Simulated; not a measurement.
# Gap series from Al(111) / 3.5 Å vacuum / Al(111), part 2 of 2

Aim: how fast does the conductance fall with the vacuum gap, starting from Al(111) / 3.5 Å vacuum / Al(111)?

unnamed code; plane-wave DFT, LDA, PAW files; density and current solved under bias between two reservoirs (Landauer), atoms on ideal sites.

So far, voltage drop at 0.25 V (V): step 2 (the sweep at 3.5 Å) 0.131; step 3 (another cell, gap 4.5 A, plane to plane) 0.219.

## (4) The sweep at 5.5 Å, gap 5.5 A, plane to plane

The gap changes to 5.5 Å.

The cell differs from the one that the last finished run ended in (c 65.242 → 66.242 Å).

Input file input.yaml:

```yaml
crystal:
  lattice:
    - [2.862347037, 0.0, 0.0]
    - [-1.4311735185, 2.4788652485, 0.0]
    - [0.0, 0.0, 66.2419313834]
  atoms:
    - { symbol: Al, position: [0.0, 0.0, 0.1056732473] }
    - { symbol: Al, position: [0.3333333333, 0.6666666667, 0.1409544736] }
    - { symbol: Al, position: [0.6666666667, 0.3333333333, 0.1762356999] }
    - { symbol: Al, position: [0.0, 0.0, 0.2115169261] }
    - { symbol: Al, position: [0.3333333333, 0.6666666667, 0.2467981524] }
    - { symbol: Al, position: [0.6666666667, 0.3333333333, 0.2820793787] }
    - { symbol: Al, position: [0.0, 0.0, 0.3173606049] }
    - { symbol: Al, position: [0.3333333333, 0.6666666667, 0.3526418312] }
    - { symbol: Al, position: [0.6666666667, 0.3333333333, 0.3879230574] }
    - { symbol: Al, position: [0.0, 0.0, 0.4232042837] }
    - { symbol: Al, position: [0.3333333333, 0.6666666667, 0.45848551] }
    - { symbol: Al, position: [0.0, 0.0, 0.54151449] }
    - { symbol: Al, position: [0.3333333333, 0.6666666667, 0.5767957163] }
    - { symbol: Al, position: [0.6666666667, 0.3333333333, 0.6120769426] }
    - { symbol: Al, position: [0.0, 0.0, 0.6473581688] }
    - { symbol: Al, position: [0.3333333333, 0.6666666667, 0.6826393951] }
    - { symbol: Al, position: [0.6666666667, 0.3333333333, 0.7179206213] }
    - { symbol: Al, position: [0.0, 0.0, 0.7532018476] }
    - { symbol: Al, position: [0.3333333333, 0.6666666667, 0.7884830739] }
    - { symbol: Al, position: [0.6666666667, 0.3333333333, 0.8237643001] }
    - { symbol: Al, position: [0.0, 0.0, 0.8590455264] }
    - { symbol: Al, position: [0.3333333333, 0.6666666667, 0.8943267527] }
kpoints:
  mp_grid: { grid: [8, 8, 1] }
hamiltonian:
  xc: lda
scf:
  occupations: { method: fermi_dirac, width: 0.1 }
  max_iter: 80
output:
  current_voltage:
    leads: [[4, 5], [15, 16]]
    bias: [0.25, 0.5, 1.0]
    kmesh: [18, 18]
    de: 0.036
    electrode_ends: [10, 11]
  write_potential: true
  write_density: true
  volumetric_format: npy
```

Started as:

```console
$ dft run input.yaml --threads 8 --pin off --max-ram 14336MiB --backend cpu --events-out ev --progress --plain --runs-dir out
```

Numbers of over 12 decimals in the logs are rounded to 6 here.

What it wrote:

```text
[...]
Crystal: 22 atoms, lattice volume = 470.011 Å³
Basis set: ecut = 420 eV, 9221 PW (Γ)
Bands: 55, of which v1, the nominal top of the filled ones, is band 33 counted from 1 (32 counted from 0)
Symmetry: 12 space group operations
[...]
k-points: 10 of 64
[...]
k-point 2: bands = [... 29 lower, 5.9761, 6.7322, 6.8147, 7.1640, 7.2256, 7.4947, 7.4952, 7.5924, ... 18 higher]
  k-point 9: bands = [... 29 lower, 3.8085, 3.9156, 3.9194, 3.9616, 3.9622, 4.1850, 4.1851, 4.3608, ... 18 higher]
--- Current–voltage curve ---
[...]
electrodes : end at 30.37 and 35.87 Å
  density    : 95 bands, filled at a thermal energy of 1.000e-1 eV; current at 300 K
[...]
At 0 V the conductance is 2.9752e-6 S, 4.1932e13 S/m².
[key lines of the parts left out:]
SCF converged after 7 iterations
Free energy (F): -11281.447413 eV
Fermi energy:    4.985676 eV
```

Elapsed: 78 s, on 8 threads of Intel Xeon Platinum 8488C (Sapphire Rapids), shared host; peak memory 2.5 GiB.

Numbers from this step:

```yaml
free_energy: -11281.4474 eV
energy_at_zero_smearing: -11281.2943 eV
fermi_energy: 4.986 eV
conductance_at_0_v: 4.19e13 S/m²
conductance_at_0_v_per_cell: 0.03840 G₀
current_at_0p25_v: 6.94e-7 A
voltage_drop_at_0p25_v: 0.2440 V
current_at_0p5_v: 1.41e-6 A
voltage_drop_at_0p5_v: 0.4884 V
current_at_1_v: 2.86e-6 A
voltage_drop_at_1_v: 0.9785 V
i_v_at_the_lowest_positive_bias_per_cell: 0.03584 G₀
```

Cell area 7.095 Å². Table of current through one cell, I by bias:

```csv
bias (V),"current through one cell, I (μA)"
0.000,0
0.250,0.694
0.500,1.41
1.000,2.86
```

I/V at 0.25 V is 0.03584 G0 per cell, against 0.1732 at 4.5 Å.

## (5) Gap of 6.5 Å, plane to plane

The electrodes are moved to 6.5 Å; the physical settings stay.

The cell differs from the one that the last finished run ended in (c 66.242 → 67.242 Å).

Input file input.yaml:

```yaml
crystal:
  lattice:
    - [2.862347037, 0.0, 0.0]
    - [-1.4311735185, 2.4788652485, 0.0]
    - [0.0, 0.0, 67.2419313834]
  atoms:
    - { symbol: Al, position: [0.0, 0.0, 0.1041017094] }
    - { symbol: Al, position: [0.3333333333, 0.6666666667, 0.1388582448] }
    - { symbol: Al, position: [0.6666666667, 0.3333333333, 0.1736147802] }
    - { symbol: Al, position: [0.0, 0.0, 0.2083713156] }
    - { symbol: Al, position: [0.3333333333, 0.6666666667, 0.243127851] }
    - { symbol: Al, position: [0.6666666667, 0.3333333333, 0.2778843864] }
    - { symbol: Al, position: [0.0, 0.0, 0.3126409219] }
    - { symbol: Al, position: [0.3333333333, 0.6666666667, 0.3473974573] }
    - { symbol: Al, position: [0.6666666667, 0.3333333333, 0.3821539927] }
    - { symbol: Al, position: [0.0, 0.0, 0.4169105281] }
    - { symbol: Al, position: [0.3333333333, 0.6666666667, 0.4516670635] }
    - { symbol: Al, position: [0.0, 0.0, 0.5483329365] }
    - { symbol: Al, position: [0.3333333333, 0.6666666667, 0.5830894719] }
    - { symbol: Al, position: [0.6666666667, 0.3333333333, 0.6178460073] }
    - { symbol: Al, position: [0.0, 0.0, 0.6526025427] }
    - { symbol: Al, position: [0.3333333333, 0.6666666667, 0.6873590781] }
    - { symbol: Al, position: [0.6666666667, 0.3333333333, 0.7221156136] }
    - { symbol: Al, position: [0.0, 0.0, 0.756872149] }
    - { symbol: Al, position: [0.3333333333, 0.6666666667, 0.7916286844] }
    - { symbol: Al, position: [0.6666666667, 0.3333333333, 0.8263852198] }
    - { symbol: Al, position: [0.0, 0.0, 0.8611417552] }
    - { symbol: Al, position: [0.3333333333, 0.6666666667, 0.8958982906] }
kpoints:
  mp_grid: { grid: [8, 8, 1] }
hamiltonian:
  xc: lda
scf:
  occupations: { method: fermi_dirac, width: 0.1 }
  max_iter: 80
output:
  current_voltage:
    leads: [[4, 5], [15, 16]]
    bias: [0.25, 0.5, 1.0]
    kmesh: [18, 18]
    de: 0.036
    electrode_ends: [10, 11]
  write_potential: true
  write_density: true
  volumetric_format: npy
```

What it wrote:

```text
[...]
Crystal: 22 atoms, lattice volume = 477.107 Å³
Basis set: ecut = 420 eV, 9381 PW (Γ)
Bands: 55, of which v1, the nominal top of the filled ones, is band 33 counted from 1 (32 counted from 0)
Symmetry: 12 space group operations
[...]
k-points: 10 of 64
[...]
k-point 9: bands = [... 29 lower, 3.6735, 3.7817, 3.7824, 3.8268, 3.8269, 4.0500, 4.0501, 4.2253, ... 18 higher]
--- Current–voltage curve ---
[...]
electrodes : end at 30.37 and 36.87 Å
  density    : 95 bands, filled at a thermal energy of 1.000e-1 eV; current at 300 K
[...]
+0.25     1.1066e-7           1.1038e-7            1.1065e-7      1.3263e-12     +0.248           2.95e-3           14.7   7
[...]
At 0 V the conductance is 6.0363e-7 S, 8.5074e12 S/m².
[key lines of the parts left out:]
SCF converged after 6 iterations
Free energy (F): -11281.428239 eV
Fermi energy:    4.850536 eV
```

It took 77 s on 8 threads; peak memory 2.5 GiB; 7.9 min of CPU time.

This step gave:

| Item | Value |
| --- | --- |
| free energy | -11281.4282 eV |
| energy at zero smearing | -11281.2746 eV |
| Fermi energy | 4.851 eV |
| conductance at 0 V | 8.51e12 S/m² |
| conductance at 0 V per cell | 0.007791 G₀ |
| current at 0.25 V | 1.11e-7 A |
| voltage drop at 0.25 V | 0.2481 V |
| current at 0.5 V | 2.25e-7 A |
| voltage drop at 0.5 V | 0.4964 V |
| current at 1 V | 4.63e-7 A |
| voltage drop at 1 V | 0.9932 V |
| I/V at the lowest positive bias, per cell | 0.005713 G₀ |

Cell area 7.095 Å². Table of current through one cell, I by bias:

```csv
bias (V),"current through one cell, I (nA)"
0.000,0
0.250,111
0.500,225
1.000,463
```

I/V at 0.25 V is 0.005713 G0 per cell, against 0.03584 at 5.5 Å. The conductance at 0 V is 1.4 times that: the 0 V transmission averaged over ±0.125 eV is 0.0064; the step from there to 0.0057 is the change of the transmission under bias.

By hand for the two widest gaps: β = ln(0.0358/0.00571) / (6.5 − 5.5) Å = 1.84 Å⁻¹, and ħ²β²/8m = 0.9525 eV Å² × β² = 3.21 eV.

## (6) The ladder

Times are for 8 threads of Intel Xeon Platinum 8488C (Sapphire Rapids), shared host. The runs compared:

```csv
no.,"gap (A, plane to plane)","I/V at the lowest positive bias, per cell (G₀)",current at 0.25 V (A),current at 0.5 V (A),time,memory (GiB)
1,3.5,0.6147,1.19e-5,2.36e-5,77 s,2.4
2,4.5,0.1732,3.35e-6,6.81e-6,79 s,2.4
3,5.5,0.03584,6.94e-7,1.41e-6,78 s,2.5
4,6.5,0.005713,1.11e-7,2.25e-7,77 s,2.5
```

The runs together. Transmission per spin at 0 V, zone mean against energy, zero at the Fermi level:

```csv
energy (eV),3.5,4.5,5.5,6.5
-0.288,0.622,0.160,0.0292,0.00422
-0.252,0.617,0.159,0.0295,0.00435
-0.216,0.614,0.160,0.0301,0.00450
-0.180,0.626,0.161,0.0309,0.00467
-0.144,0.616,0.163,0.0317,0.00486
-0.108,0.616,0.165,0.0325,0.00504
-0.072,0.601,0.165,0.0332,0.00522
-0.036,0.610,0.168,0.0341,0.00543
0.000,0.620,0.178,0.0351,0.00564
0.036,0.632,0.175,0.0453,0.0113
0.072,0.637,0.187,0.0371,0.00609
0.108,0.640,0.182,0.0561,0.00640
0.144,0.646,0.184,0.0392,0.00656
0.180,0.622,0.184,0.0399,0.00680
0.216,0.629,0.188,0.0411,0.00707
0.252,0.653,0.193,0.0423,0.00736
0.288,0.656,0.198,0.0461,0.00770
```

## (7) What came out

- I/V at 0.25 V, gap 3.5 Å: 0.6147 G0 per cell
- I/V at 0.25 V, gap 4.5 Å: 0.1732 G0 per cell
- I/V at 0.25 V, gap 5.5 Å: 0.03584 G0 per cell
- I/V at 0.25 V, gap 6.5 Å: 0.005713 G0 per cell
- decay constant β over all gaps: 1.56 Å⁻¹
- decay constant β between the two widest gaps: 1.84 Å⁻¹
- apparent barrier ħ²β²/8m from the widest gaps: 3.21 eV

**Reading.** Between the two widest gaps the current (at 0.25 V) falls by a factor of 6.3 per ångström (β = 1.8 Å⁻¹), an apparent barrier of 3.2 eV. The gaps are counted from plane to plane of nuclei. Over all gaps β is 1.6 Å⁻¹, lower, since the current saturates towards contact (0.61 G0 per cell at 3.5 Å). An apparent barrier under the work function is expected while the two surface potentials overlap. The conductance at 0 V is 1.4 times I/V at 6.5 Å. At 6.5 Å the 0 V transmission averaged over ±0.125 eV is 0.0064; the step from there to 0.0057 is the change of the transmission under bias. The decay is taken from the current. At 1 V the share of the bias that falls between the cuts in the two leads rises from 56 % at 3.5 Å to 99.3 % at 6.5 Å. On every other k-point the current at 4.5 Å differs by up to 2.8 % (at 0.5 V), a sign, though no proof, that the mesh serves.

[Logs are printed without paths, hosts, clocks, repeated set-up lines and the standing remarks that a program may print on its own settings, such as how far it seeks lower states.]

[Hosts, paths, dates, database ids (printed as entryN), source tags and the programs' standing remarks are cut or masked in the printed files.]
